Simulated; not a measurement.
## The puckered SnS bilayer (AB) under a gate

How does the puckered SnS bilayer (AB) take up charge from its gate?

Program: an electronic-structure code. Level of theory: plane-wave DFT, PBE-D3(BJ), built-in PAW. Results are calculated unless marked as measured.

**1. The starting structure**

The cell holds 8 atoms: 4 Sn and 4 S. Its edges and angles: a = 4.300 Å, b = 4.080 Å, c = 47.575 Å, α = 90.0°, β = 90.0°, γ = 90.0°. Regions: layer 1: puckered SnS, 4 atoms (2 Sn and 2 S); layer 2: puckered SnS, 4 atoms (2 Sn and 2 S). Vacuum lies along c.

**2. Relaxation**

The starting cell is a guess, so the in-plane lattice and the atoms are relaxed first, with the slab cut off from its images along the normal.

Contents of input.yaml:

```yaml
crystal:
  lattice:
    - [4.3, 0.0, 0.0]
    - [0.0, 4.08, 0.0]
    - [0.0, 0.0, 47.5751999986]
  atoms:
    - { symbol: Sn, position: [0.06, 0.0, 0.4130303183] }
    - { symbol: S, position: [0.44, 0.5, 0.4151322538] }
    - { symbol: S, position: [0.94, 0.0, 0.4663690326] }
    - { symbol: Sn, position: [0.56, 0.5, 0.4684709681] }
    - { symbol: Sn, position: [0.06, 0.5, 0.5315290319] }
    - { symbol: S, position: [0.44, 0.0, 0.5336309674] }
    - { symbol: S, position: [0.94, 0.5, 0.5848677462] }
    - { symbol: Sn, position: [0.56, 0.0, 0.5869696817] }
  periodic: [true, true, false]
kpoints:
  mp_grid: { grid: [8, 8, 1] }
hamiltonian:
  xc: pbe
  dispersion: d3bj
scf:
  occupations: { method: fermi_dirac, width: 0.05 }
  convergence: { dr2_threshold: 1.0e-09 }
relax:
  f_tol: 0.004
  max_steps: 90
  cell: {}
output:
  write_potential: true
  write_density: true
  volumetric_format: npy
```

Launch:

```console
$ dft run input.yaml --threads 4 --pin off --max-ram 16384MiB --backend cpu --events-out ev --progress --plain --runs-dir out
```

Numbers of over 12 decimals in the logs are rounded to 6 here.

What it wrote:

```text
Warning: relax.cell: scf.convergence.dr2_threshold = 1e-9 eV is looser than the 2.39533196444e-10 eV advised for a relaxation that steers and ends on the stress (1e-10 eV for each atom of the cell: 8, times the square of relax.cell.stress_2d_tol = 0.05 N/m over 18.3 Å (the atoms' height at the walk's start and 5 Å past either face), 2.736e-2 GPa, over a crystal's default 0.05). What an SCF threshold leaves in a stress goes as its square root, and in the free energy as the threshold itself, and one threshold admits the most on a small cell: [figures from the program's tests cut] Set scf.convergence.dr2_threshold to 2.39533196444e-10 eV or tighter. [rest of the remark cut]
Engine: dft, aarch64-unknown-linux-gnu
Pseudopotentials: kind: paw
Pseudopotential: Sn, paw, valence charge 14, recommended cutoff 420 eV (normal), Sn.paw
Pseudopotential: S, paw, valence charge 6, recommended cutoff 420 eV (normal), S.paw
Functional definition: PBE
  parameter kappa = 0.804
  parameter beta = 0.066725
  exchange = pbe_x(kappa = kappa, mu = beta*pi^2/3)
  correlation = pbe_c(beta = beta)
Crystal: 8 atoms, lattice volume = 834.659 Å³
Basis set: ecut = 420 eV, 16289 PW (Γ), exchange–correlation on 60×60×640 points (8 copies of the dense FFT grid, shifted against one another)
Bands: 48, of which v1, the nominal top of the filled ones, is band 40 counted from 1 (39 counted from 0)
Symmetry: 4 space group operations
Space group: Pmc21 (ITA 26), of the structure as read, at distance tolerance 9.4e-5 Å
k-points: 25 of 64 (time reversal used)
Non-local potential: Sn, projectors of the file, l = 0: 2, l = 1: 2, l = 2: 2, l = 3: 2
Non-local potential: S, projectors of the file, l = 0: 2, l = 1: 2, l = 2: 2
PAW form: soft (Blöchl's): semilocal exchange-correlation on the pseudo side does not see the compensation charge
PAW one-centre angular grid: Sn, 590 points (default); XC on 64 Gauss nodes
PAW one-centre angular grid: S, 110 points (default); XC on 64 Gauss nodes
Initial density: superposition of atomic densities (neutral atoms: chi_scale 0, normalization atom), corrected by the library's trained network
Initial wavefunctions: pseudopotential atomic-orbital guess
Functional: x = pbe(κ = 0.804, μ = 0.219515), c = pbe(β = 0.066725)
SCF iter   1: F=—  HF=-27710.405908 eV  |F-HF|=—  |Δ(HF+E_count)|=         —  Δρ=9.91e-4  dr2=2.42e-2  ethr=1.77e-3  ⟨swp⟩=12.8  Hψ=7159  notcnv=0
preconditioner: auto → Resta (q_TF=auto, 1.846 Å⁻¹)  ε∞=1.5  [insulator: Δε(μ)=1.289 eV  Ē_g=16.239 eV  σ=0.050 eV  W_gap=1.00  n_scr=90 (ndim 8)  ℏωp=11.5 eV  f_vac=0.737  D(μ)=0.00/eV (n_scr^D=0)  ε∞_Penn≈1.5  vacuum switching on, ρ_ref=1.9e-2 e/Å³]
SCF iter   2: F=—  HF=-27710.405894 eV  |F-HF|=—  |Δ(HF+E_count)|=   1.41e-5  Δρ=7.45e-4  dr2=4.12e-2  ethr=3.03e-5  ⟨swp⟩=4.2  Hψ=3362  notcnv=0  defer=48
SCF iter   3: F=—  HF=-27710.401591 eV  |F-HF|=—  |Δ(HF+E_count)|=   4.30e-3  Δρ=3.92e-4  dr2=5.59e-3  ethr=3.03e-5  ⟨swp⟩=2.5  Hψ=1604  notcnv=0  defer=48
SCF iter   4: F=—  HF=-27710.401286 eV  |F-HF|=—  |Δ(HF+E_count)|=   3.05e-4  Δρ=1.64e-4  dr2=2.28e-4  ethr=6.98e-6  ⟨swp⟩=2.7  Hψ=1536  notcnv=0  defer=48
SCF iter   5: F=—  HF=-27710.401473 eV  |F-HF|=—  |Δ(HF+E_count)|=   1.88e-4  Δρ=5.13e-5  dr2=2.89e-5  ethr=2.84e-7  ⟨swp⟩=3.2  Hψ=2579  notcnv=0  defer=48
SCF iter   6: F=—  HF=-27710.401709 eV  |F-HF|=—  |Δ(HF+E_count)|=   2.36e-4  Δρ=1.80e-5  dr2=2.48e-6  ethr=3.62e-8  ⟨swp⟩=3.8  Hψ=2632  notcnv=0  defer=48
SCF iter   7: F=—  HF=-27710.401785 eV  |F-HF|=—  |Δ(HF+E_count)|=   7.55e-5  Δρ=5.36e-6  dr2=3.43e-7  ethr=3.10e-9  ⟨swp⟩=2.9  Hψ=2559  notcnv=0  defer=48
SCF iter   8: F=—  HF=-27710.401785 eV  |F-HF|=—  |Δ(HF+E_count)|=   6.84e-8  Δρ=1.70e-6  dr2=2.75e-8  ethr=4.29e-10  ⟨swp⟩=3.1  Hψ=2536  notcnv=0  defer=48
SCF iter   9: F=—  HF=-27710.401785 eV  |F-HF|=—  |Δ(HF+E_count)|=   2.31e-8  Δρ=4.54e-7  dr2=1.67e-9  ethr=3.43e-11  ⟨swp⟩=3.0  Hψ=2562  notcnv=0  defer=48
SCF iter  10: F=-27710.401785 eV  HF=-27710.401785 eV  |F-HF|=1.14e-9  |Δ(HF+E_count)|=   3.90e-9  Δρ=1.24e-7  dr2=1.62e-10  ethr=1.25e-12  ⟨swp⟩=11.4  Hψ=9216  notcnv=0
SCF 1 converged in 10 iterations: F = -27710.401785 eV  dr2 = 1.62e-10
  greatest PAW one-centre occupation: 0.992 electrons in one spin orbital (limit 2), on the Sn atom at site 4 (counted from 0), in its partial waves of l = 2
relax step   1: F+E_penalty+E_count = -27710.40178467 eV  Δ(F+E_penalty+E_count) = +0.000e0 eV  max|allowed force component| = 6.687e-1 eV/Å  Δτ_max = 0.0000 Å  P = +2.967 N/m  Ω = 834.659 Å³  fix = [c, alpha, beta]  reactions: c +0.000 N/m  (10 SCF iters, accepted)
Crystal: 8 atoms, lattice volume = 833.802 Å³
Initial density: handed on by an earlier stage of this run
Initial wavefunctions: those handed on with the density
iter 1 solved again at ethr=2.71e-4 eV; its pass at ethr=3.10e-3 eV (dr2=2.17e-1 eV) is discarded
SCF iter   1: F=—  HF=-27710.758709 eV  |F-HF|=—  |Δ(HF+E_count)|=         —  Δρ=4.04e-3  dr2=2.17e-1  ethr=2.71e-4  ⟨swp⟩=2.9  Hψ=8890  notcnv=0
preconditioner: auto → Resta (q_TF=auto, 1.846 Å⁻¹)  ε∞=1.5  [insulator: Δε(μ)=1.325 eV  Ē_g=15.980 eV  σ=0.050 eV  W_gap=1.00  n_scr=90 (ndim 8)  ℏωp=11.5 eV  f_vac=0.734  D(μ)=0.00/eV (n_scr^D=0)  ε∞_Penn≈1.5  vacuum switching on, ρ_ref=1.9e-2 e/Å³]
SCF iter   2: F=—  HF=-27710.713137 eV  |F-HF|=—  |Δ(HF+E_count)|=   4.56e-2  Δρ=2.35e-3  dr2=4.45e-2  ethr=2.71e-4  ⟨swp⟩=4.6  Hψ=2901  notcnv=0
SCF iter   3: F=—  HF=-27710.709970 eV  |F-HF|=—  |Δ(HF+E_count)|=   3.17e-3  Δρ=1.06e-3  dr2=2.40e-2  ethr=5.56e-5  ⟨swp⟩=4.1  Hψ=2583  notcnv=0
SCF iter   4: F=—  HF=-27710.711279 eV  |F-HF|=—  |Δ(HF+E_count)|=   1.31e-3  Δρ=6.15e-4  dr2=3.12e-2  ethr=3.00e-5  ⟨swp⟩=3.3  Hψ=1977  notcnv=0  defer=3
SCF iter   5: F=—  HF=-27710.707578 eV  |F-HF|=—  |Δ(HF+E_count)|=   3.70e-3  Δρ=1.84e-4  dr2=6.85e-4  ethr=3.00e-5  ⟨swp⟩=2.2  Hψ=1544  notcnv=0  defer=7
SCF iter   6: F=—  HF=-27710.707618 eV  |F-HF|=—  |Δ(HF+E_count)|=   4.00e-5  Δρ=5.73e-5  dr2=2.89e-5  ethr=8.56e-7  ⟨swp⟩=3.4  Hψ=2519  notcnv=0  defer=8
SCF iter   7: F=—  HF=-27710.707686 eV  |F-HF|=—  |Δ(HF+E_count)|=   6.81e-5  Δρ=2.06e-5  dr2=2.72e-6  ethr=3.61e-8  ⟨swp⟩=3.2  Hψ=2435  notcnv=0  defer=8
SCF iter   8: F=—  HF=-27710.707760 eV  |F-HF|=—  |Δ(HF+E_count)|=   7.37e-5  Δρ=6.00e-6  dr2=4.99e-7  ethr=3.40e-9  ⟨swp⟩=3.3  Hψ=2516  notcnv=0  defer=6
SCF iter   9: F=—  HF=-27710.707760 eV  |F-HF|=—  |Δ(HF+E_count)|=   1.57e-8  Δρ=1.72e-6  dr2=3.91e-8  ethr=6.23e-10  ⟨swp⟩=3.0  Hψ=1927  notcnv=0  defer=6
[...]
SCF iter  10: F=-27710.725743 eV  HF=-27710.725743 eV  |F-HF|=1.42e-10  |Δ(HF+E_count)|=  7.89e-10  Δρ=9.84e-8  dr2=1.04e-10  ethr=1.25e-12  ⟨swp⟩=8.3  Hψ=8317  notcnv=0
SCF 3 converged in 10 iterations: F = -27710.725743 eV  dr2 = 1.04e-10
relax step   3: F+E_penalty+E_count = -27710.72574321 eV  Δ(F+E_penalty+E_count) = -1.798e-2 eV  max|allowed force component| = 9.411e-2 eV/Å  Δτ_max = 0.0762 Å  P = -0.605 N/m  Ω = 826.664 Å³  energy of the carried Pulay correction = +3.827e-4 eV  fix = [c, alpha, beta]  reactions: c -0.000 N/m  (10 SCF iters, accepted)
[...]
relax step   4: F+E_penalty+E_count = -27710.74075793 eV  Δ(F+E_penalty+E_count) = -1.501e-2 eV  max|allowed force component| = 5.906e-2 eV/Å  Δτ_max = 0.0429 Å  P = -0.080 N/m  Ω = 809.019 Å³  energy of the carried Pulay correction = +1.241e-3 eV  fix = [c, alpha, beta]  reactions: c -0.000 N/m  (9 SCF iters, accepted)
[...]
relax step   5: F+E_penalty+E_count = -27710.74358269 eV  Δ(F+E_penalty+E_count) = -2.825e-3 eV  max|allowed force component| = 4.243e-2 eV/Å  Δτ_max = 0.0275 Å  P = -0.022 N/m  Ω = 801.719 Å³  energy of the carried Pulay correction = +1.601e-3 eV  fix = [c, alpha, beta]  reactions: c -0.000 N/m  (9 SCF iters, accepted)
[...]
relax step   6: F+E_penalty+E_count = -27710.74301526 eV  Δ(F+E_penalty+E_count) = +5.674e-4 eV  max|allowed force component| = 6.153e-2 eV/Å  Δτ_max = 0.0371 Å  P = -0.081 N/m  Ω = 806.966 Å³  energy of the carried Pulay correction = +1.342e-3 eV  fix = [c, alpha, beta]  (9 SCF iters, rejected (line search))
[...]
relax step   7: F+E_penalty+E_count = -27710.74443558 eV  Δ(F+E_penalty+E_count) = -8.529e-4 eV  max|allowed force component| = 7.159e-3 eV/Å  Δτ_max = 0.0185 Å  P = -0.029 N/m  Ω = 803.786 Å³  energy of the carried Pulay correction = +1.498e-3 eV  fix = [c, alpha, beta]  reactions: c -0.000 N/m  (8 SCF iters, accepted)
[...]
relax step   8: F+E_penalty+E_count = -27710.74449504 eV  Δ(F+E_penalty+E_count) = -5.947e-5 eV  max|allowed force component| = 1.301e-3 eV/Å  Δτ_max = 0.0036 Å  P = -0.002 N/m  Ω = 803.464 Å³  energy of the carried Pulay correction = +1.514e-3 eV  fix = [c, alpha, beta]  reactions: c -0.000 N/m  (7 SCF iters, accepted)
Initial wavefunctions: pseudopotential atomic-orbital guess (no wavefunctions were taken with the density)
iter 1 solved again at ethr=1.11e-6 eV; its pass at ethr=3.10e-3 eV (dr2=8.89e-4 eV) is discarded
SCF iter   1: F=—  HF=-27710.742904 eV  |F-HF|=—  |Δ(HF+E_count)|=         —  Δρ=1.67e-5  dr2=3.06e-7  ethr=1.11e-6  ⟨swp⟩=4.9  Hψ=11293  notcnv=0
eigensolver tolerance schedule: the retry pair's looser diagonalisation over-reported the residual by 2904.55 of it (diagonalisation noise at an unbounded share of the residual, at the tolerance the schedule requests for it); recorded, not acted on — ethr = c·dr2/N_el stays at c = 1.0e-1
preconditioner: auto → Resta (q_TF=auto, 1.857 Å⁻¹)  ε∞=1.5  [insulator: Δε(μ)=1.193 eV  Ē_g=16.136 eV  σ=0.050 eV  W_gap=1.00  n_scr=92 (ndim 8)  ℏωp=11.7 eV  f_vac=0.735  D(μ)=0.00/eV (n_scr^D=0)  ε∞_Penn≈1.5  vacuum switching on, ρ_ref=1.9e-2 e/Å³]
SCF iter   2: F=—  HF=-27710.743245 eV  |F-HF|=—  |Δ(HF+E_count)|=   3.41e-4  Δρ=8.72e-6  dr2=8.90e-8  ethr=3.82e-10  ⟨swp⟩=5.5  Hψ=4457  notcnv=0
SCF iter   3: F=—  HF=-27710.743246 eV  |F-HF|=—  |Δ(HF+E_count)|=   3.08e-7  Δρ=2.05e-6  dr2=1.48e-7  ethr=1.11e-10  ⟨swp⟩=2.8  Hψ=2384  notcnv=0
SCF iter   4: F=—  HF=-27710.743246 eV  |F-HF|=—  |Δ(HF+E_count)|=   1.97e-8  Δρ=1.09e-6  dr2=3.93e-8  ethr=1.11e-10  ⟨swp⟩=3.2  Hψ=1862  notcnv=0
SCF iter   5: F=—  HF=-27710.743246 eV  |F-HF|=—  |Δ(HF+E_count)|=   5.56e-9  Δρ=5.72e-7  dr2=1.54e-9  ethr=4.92e-11  ⟨swp⟩=2.6  Hψ=1742  notcnv=0
SCF iter   6: F=-27710.743246 eV  HF=-27710.743246 eV  |F-HF|=2.26e-10  |Δ(HF+E_count)|=  3.86e-10  Δρ=1.90e-7  dr2=3.48e-10  ethr=1.25e-12  ⟨swp⟩=18.2  Hψ=10980  notcnv=0
SCF 9 converged in 6 iterations: F = -27710.743246 eV  dr2 = 3.48e-10
relax step   9: F+E_penalty+E_count = -27710.74324551 eV  Δ(F+E_penalty+E_count) = +1.250e-3 eV  max|allowed force component| = 1.455e-3 eV/Å  Δτ_max = 0.0000 Å  P = -0.009 N/m  Ω = 803.464 Å³  fix = [c, alpha, beta]  reactions: c -0.000 N/m  stress off target by 1.50e-2 N/m on what of the cell is left free  SCF on the basis re-selected at this cell (its energy is not comparable with the rows above)  (6 SCF iters)
basis re-selected at this cell: Δ(F+E_penalty+E_count) = +1.250e-3 eV, ΔP = -0.007 N/m vs the last step (what re-selecting the basis moved, of the pressure what is left beyond the Pulay correction that the steps carried, after the strain that the cell walked since its last selection, with what the two solves' SCF thresholds leave and, on support functions, any second-order correction that the steps lacked; it is no m [...]
SCF converged after 6 iterations
Free energy (F): -27710.743246 eV
Harris-Foulkes:  -27710.743246 eV  (|F-HF|=2.26e-10)
Internal energy: -27710.743245 eV  (E = F + TS)
E sigma→0 (E₀):  -27710.743245 eV
Entropy (-TS):   -0.000001 eV (-0.000 meV/atom)
Fermi energy:    -3.877178 eV
--- Per-component energies (eV) ---
  E_band       = -1408.564384
  E_kinetic    = 1167.643290
  E_local      = -286991.616059  (includes V_loc(G=0)·N_el)
  E_nonlocal   = -16.567659
  E_hartree    = 143294.686288
  E_xc         = -1920.872462
  E_vxc        = -735.166609  (∫ρ·V_xc dr)
  E_paw        = -18935.130207  (= ΣΔE_a)
  E_vpaw       = -1422.234040  (= ΣTr[D̂ρ^β])
  E_aug_tail   = 0.000005  (compensation charges beyond the density's cutoff)
  E_ewald      = 135693.372980
  E_disp       = -2.259420  (pairwise vdW)
  E_smearing   = -0.000001  (= −TS)
  E_closure    = 0.000000  (closes the sum)
  Σ components = -27710.743246   (vs F -27710.743246, Δ=0.00e0)
--- Forces (eV/Å), atoms counted from 1 ---
  atom   1  Sn     0.00002651     0.00000000    -0.00091561
  atom   2  S     -0.00045449    -0.00000000     0.00026898
  atom   3  S      0.00043398     0.00000000     0.00050238
  atom   4  Sn    -0.00000752     0.00000000     0.00145472
  atom   5  Sn    -0.00000752     0.00000000    -0.00145472
  atom   6  S      0.00043398     0.00000000    -0.00050238
  atom   7  S     -0.00045449    -0.00000000    -0.00026898
  atom   8  Sn     0.00002651     0.00000000     0.00091561
  max |Σ_I F_I| component: 3.04e-6 eV/Å
--- 2D stress c σ (N/m, compression-positive) ---
       -0.015015       0.000000       0.000000
        0.000000      -0.003091       0.000000
        0.000000       0.000000      -0.000000
  P = ½ c Tr σ = -0.0091 N/m
--- Band table (eV; the first three rows and the last of 25) ---
  k-point 0: bands = [... 36 lower, -6.3355, -6.3262, -4.8135, -4.7636, -3.2937, -1.8319, -1.2643, -1.0591, ... 4 higher]
  k-point 1: bands = [... 36 lower, -6.0700, -5.9225, -4.8923, -4.8479, -3.1622, -1.7555, -1.2280, -1.2099, ... 4 higher]
  k-point 2: bands = [... 36 lower, -5.3241, -5.2879, -5.2528, -4.9678, -2.7568, -2.3664, -2.0357, -1.8139, ... 4 higher]
  k-point 24: bands = [... 36 lower, -6.2361, -6.2361, -6.1392, -6.1392, -1.4153, -1.4153, -1.0994, -1.0994, ... 4 higher]
  the weakly bound empty levels are not read free of the cell's end (no_gap_told)
--- Relaxed structure (8 steps of the walk, 7 accepted, 1 SCFs on fresh bases) ---
  F+E_penalty+E_count = -27710.74324551 eV   max|allowed force component| = 1.455e-3 eV/Å   (the final SCF, on the basis selected at the relaxed cell)
  cell:  # Å, volume = 803.4639 Å³
    - [4.178380, 0, 0]
    - [0, 4.041828, 0]
    - [0, 0, 47.5751999986]
  atoms:
    - { symbol: Sn, position: [0.029268, 0, 0.410268] }
    - { symbol: S, position: [0.466985, 0.5, 0.416951] }
    - { symbol: S, position: [0.967786, 0, 0.464516] }
    - { symbol: Sn, position: [0.535960, 0.5, 0.471283] }
    - { symbol: Sn, position: [0.035960, 0.5, 0.528717] }
    - { symbol: S, position: [0.467786, 0, 0.535484] }
    - { symbol: S, position: [0.966985, 0.5, 0.583049] }
    - { symbol: Sn, position: [0.529268, 0, 0.589732] }
```

It took 4.5 min on 4 threads of Arm Neoverse V1, shared host; peak memory 1.6 GiB.

Relaxation path:

| step | energy less that of the first step (eV) | largest force component (eV/Å) | volume (Å³) |
| --- | --- | --- | --- |
| 1 | 0.0000 | 0.6687 | 834.66 |
| 2 | -0.3060 | 0.2774 | 833.80 |
| 3 | -0.3240 | 0.0941 | 826.66 |
| 4 | -0.3390 | 0.0591 | 809.02 |
| 5 | -0.3418 | 0.0424 | 801.72 |
| 6 | -0.3412 | 0.0615 | 806.97 |
| 7 | -0.3427 | 0.0072 | 803.79 |
| 8 | -0.3427 | 0.0013 | 803.46 |
| 9* | -0.3415 | 0.0015 | 803.46 |

Relaxation steps marked * repeat the geometry before them on a plane-wave basis chosen anew for their cell, so energy and pressure can jump there. Relaxation step 6 was tried and not accepted.

The run keeps the 4 symmetry operations that it works with, so distortions that break them were not tested.

| cell as run | before | after | change |
| --- | --- | --- | --- |
| a (Å) | 4.300 | 4.178 | -2.8 % |
| b (Å) | 4.080 | 4.042 | -0.9 % |

The atoms that moved most (Å, along periodic axes as changes of fractional coordinates times the final cell, across vacuum about the mean position):

| atom | dx | dy | dz | length |
| --- | --- | --- | --- | --- |
| Sn8 | -0.128 | 0.000 | 0.131 | 0.184 |
| Sn1 | -0.128 | 0.000 | -0.131 | 0.184 |
| Sn5 | -0.100 | 0.000 | -0.134 | 0.167 |
| Sn4 | -0.100 | 0.000 | 0.134 | 0.167 |
| S3 | 0.116 | 0.000 | -0.088 | 0.146 |
| S6 | 0.116 | 0.000 | 0.088 | 0.146 |
| S2 | 0.113 | 0.000 | 0.087 | 0.142 |
| S7 | 0.113 | 0.000 | -0.087 | 0.142 |

Final coordinates:

```cif
data_structure
_symmetry_space_group_name_H-M 'P 1'
_symmetry_Int_Tables_number 1
_cell_length_a 4.1784
_cell_length_b 4.0418
_cell_length_c 47.5752
_cell_angle_alpha 90.000
_cell_angle_beta 90.000
_cell_angle_gamma 90.000
_cell_volume 803.46
loop_
_atom_site_label
_atom_site_type_symbol
_atom_site_fract_x
_atom_site_fract_y
_atom_site_fract_z
_atom_site_occupancy
Sn1 Sn 0.02927 0.00000 0.41027 1
S2 S 0.46699 0.50000 0.41695 1
S3 S 0.96779 0.00000 0.46452 1
Sn4 Sn 0.53596 0.50000 0.47128 1
Sn5 Sn 0.03596 0.50000 0.52872 1
S6 S 0.46779 0.00000 0.53548 1
S7 S 0.96699 0.50000 0.58305 1
Sn8 Sn 0.52927 0.00000 0.58973 1
```

The lattice constant a goes from 4.300 to 4.178 Å.

(Part 1 of 3 ends here.)

[Logs are printed without paths, hosts, clocks, repeated set-up lines and the standing remarks that a program may print on its own settings, such as how far it seeks lower states.]

[Hosts, paths, dates, database ids (printed as entryN), source tags and the programs' standing remarks are cut or masked in the printed files.]

[Maps of the electrostatic potential energy from the program leave out the sawtooth potential of an applied field or a dipole correction, so their vacuum need not be flat; planar profiles and work functions include it.]
